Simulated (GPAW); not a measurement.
# Screening of a field by 1T-SbTeI monolayer, part 3 of 3

Wanted: the out-of-plane polarisability of 1T-SbTeI monolayer.

GPAW 26.7.0; GPAW, PAW setups; layer in a repeated cell with vacuum, relaxation of atoms and in-plane cell (the session's first sound run).

So far. Step 8 (Field on): The dipole is now 0.0942 e Å, against 0.040 in the run without a field. Step 9 (In a field): The dipole is now 0.148 e Å, against 0.040 in the run without a field.

### 10. Field on

Level of this step: GPAW, PAW setups; slab in vacuum (GPAW).

Contents of run.py:

```python
import json
import numpy as np
from ase import Atoms
from gpaw import GPAW, PW
from gpaw.external import ConstantElectricField

slab = Atoms(
    ['I', 'Sb', 'Te'],
    positions=[
        [2.15786, 1.24584, 7.00000],
        [0.00000, -0.00000, 9.03259],
        [-0.00000, 2.49168, 10.70519]],
    cell=[[4.31572, -0.0, 0.0], [-2.15785, 3.73752, 0.0], [0.0, 0.0, 17.7052]],
    pbc=[True, True, False])

slab.calc = GPAW(mode=PW(400), xc='PBE', kpts={'size': (9, 9, 1), 'gamma': True},
                 occupations={'name': 'fermi-dirac', 'width': 0.05}, nbands='160%',
                 convergence={'density': 1e-05}, maxiter=200,
                 poissonsolver={'dipolelayer': 'xy'},
                 external=ConstantElectricField(0.3, [0, 0, 1]),
                 symmetry={'tolerance': 1e-3}, txt='slab.txt')
result = {}
energy = slab.get_potential_energy()
fermi = slab.calc.get_fermi_level()
v = slab.calc.get_electrostatic_potential().mean((0, 1)) - fermi
n = slab.calc.get_pseudo_density().mean((0, 1))
L = slab.cell[2, 2]
z = np.arange(len(v)) * L / len(v)
low, high = slab.positions[:, 2].min(), slab.positions[:, 2].max()
below, above = np.interp([low - 4.8, high + 4.8], z, v)
slopes = [np.interp(x, z, np.gradient(v, z)) for x in (low - 4.8, high + 4.8)]
eps = np.array([[slab.calc.get_eigenvalues(k, s) for k in range(len(slab.calc.get_ibz_k_points()))]
                for s in range(slab.calc.get_number_of_spins())]) - fermi
top, bottom = eps[eps < 0].max(), eps[eps > 0].min()
dipole = slab.get_dipole_moment()[2]
print(f'energy {energy:.4f} eV, Fermi level {fermi:.4f} eV, dipole {dipole:.5f} e A')
print(f'potential 4.8 A off the faces, from the Fermi level: lower {below:.4f} eV, upper {above:.4f} eV')
print(f'slope of the potential there: lower {slopes[0]:.5f}, upper {slopes[1]:.5f} eV/A')
print(f'nearest levels on the mesh: {top:.4f} and {bottom:.4f} eV')
print('magnetic moment', round(slab.get_magnetic_moment(), 3))
result.update(energy=energy, fermi=fermi, dipole=dipole, below=below, above=above, slopes=slopes, edges=[top, bottom],
              z=z.tolist(), v=v.tolist(), n=n.tolist(), positions=slab.positions.tolist(),
              forces=slab.get_forces(apply_constraint=False).tolist(), moments=slab.get_magnetic_moments().tolist())
json.dump(result, open('result.json', 'w'))
```

On the command line:

```sh
$ OMP_NUM_THREADS=1 OPENBLAS_NUM_THREADS=1 python run.py
```

What it wrote:

```text
energy -9.7465 eV, Fermi level -1.1241 eV, dipole 0.20176 e A
potential 4.8 A off the faces, from the Fermi level: lower 5.9434 eV, upper 3.6794 eV
slope of the potential there: lower -0.00023, upper 0.00012 eV/A
nearest levels on the mesh: -0.6357 and 0.5317 eV
magnetic moment 0.0
```

Wall time 68 s (1 thread of Arm Neoverse V1, shared host); peak memory 0.33 GiB.

The dipole is now 0.202 e Å, against 0.040 in the run without a field.

### 11. The series

The members are put on one axis.

This step: induced dipole against applied field (GPAW 26.7.0).

Table of dipole along the normal by field:

```
field (V/Å)  dipole along the normal (e·Å)
     -0.200                        -0.0674
     -0.100                        -0.0135
     -0.050                         0.0134
      0.000                         0.0403
      0.050                         0.0673
      0.100                         0.0942
      0.200                          0.148
      0.300                          0.202
```

### 12. A changed run

One more run, with changed settings.

This step: GPAW, PAW setups; slab in vacuum (GPAW 26.7.0).

Changes to run.py since step 10:

```diff
@@ -3,4 +3,3 @@
 from ase import Atoms
-from gpaw import GPAW, PW
-from gpaw.external import ConstantElectricField
+from gpaw import GPAW
 
@@ -15,7 +14,6 @@
 
-slab.calc = GPAW(mode=PW(400), xc='PBE', kpts={'size': (9, 9, 1), 'gamma': True},
+slab.calc = GPAW(mode='fd', h=0.4, xc='PBE', kpts={'size': (9, 9, 1), 'gamma': True},
                  occupations={'name': 'fermi-dirac', 'width': 0.05}, nbands='160%',
-                 convergence={'density': 1e-05}, maxiter=200,
+                 convergence={'density': 1e-05}, maxiter=50,
                  poissonsolver={'dipolelayer': 'xy'},
-                 external=ConstantElectricField(0.3, [0, 0, 1]),
                  symmetry={'tolerance': 1e-3}, txt='slab.txt')
```

What it wrote:

```text
energy -5.2073 eV, Fermi level -4.8683 eV, dipole 0.03499 e A
potential 4.8 A off the faces, from the Fermi level: lower 5.0639 eV, upper 4.6726 eV
slope of the potential there: lower -0.00010, upper 0.00022 eV/A
nearest levels on the mesh: -0.6398 and 0.5221 eV
magnetic moment 0.0
```

Elapsed: 12 s, on 1 thread; peak memory 0.14 GiB.

The run finished. A setting was moved off its sound value on purpose, so it serves as a test and not as the result.

The fault put into the input: a grid far too coarse (mode = "fd" and h = 0.4).

The two runs compared:

```
                     quantity  this run  sound run  difference
dipole along the normal (e·Å)  0.034989   0.040304    -0.00532
     upper work function (eV)    4.6726     4.5993      0.0733
     lower work function (eV)    5.0639     5.0522      0.0117
 upper ionisation energy (eV)    5.3125     5.2399      0.0725
```

One result that differs is the dipole along the normal, 0.0350 e·Å against 0.0403 e·Å.

### 13. Outcome

```
work function, upper and lower face (Fermi level placed in the gap by the smearing) : 4.599 and 5.052 eV
ionisation energy from the upper face (highest filled level on the mesh)            : 5.24 eV
electron affinity from the upper face (lowest empty Kohn-Sham level on the mesh)    : 4.06 eV
dipole along the normal                                                             : 0.0403 e Å
induced dipole per field                                                            : 0.538 e Å per V/Å
out-of-plane polarisability per area, α/(ε0 A)                                      : 6.04 Å
```

**Reading.** The field induces 0.538 e Å per V/Å, a polarisable thickness α/(ε0 A) of 6.04 Å beside 3.71 Å between the outermost nuclei. A perfect conductor would give the distance between its two image planes; a dielectric of thickness t gives t(1 - 1/ε). The two faces differ by 0.45 eV, the step that the slab's dipole makes (e p/(ε0 A) gives 0.45 eV), so the dipole layer is needed. The levels nearest the Fermi level on the mesh lie 1.18 eV apart, so the slab is gapped there: the smearing puts the Fermi level inside the gap, and from either face the ionisation energy is the work function plus 0.64 eV. Both are Kohn-Sham levels on the mesh, and semilocal gaps are too small, so the affinity tends to come out too large and the ionisation energy too small. The induced dipole is linear in the field over this range. With elements this heavy, spin-orbit coupling can move band edges by tenths of an eV. The relaxation of atoms and cell ran in a fully periodic cell without the dipole layer, so the atoms of this polar layer felt a small spurious field. The layer's cell and atoms come from the relaxation; spin-orbit coupling and temperature are left out.

[Logs are printed without paths, hosts, clocks, repeated set-up lines and the standing remarks that a program may print on its own settings, such as how far it seeks lower states.]

[Hosts, paths, dates, database ids (printed as entryN), source tags and the programs' standing remarks are cut or masked in the printed files.]
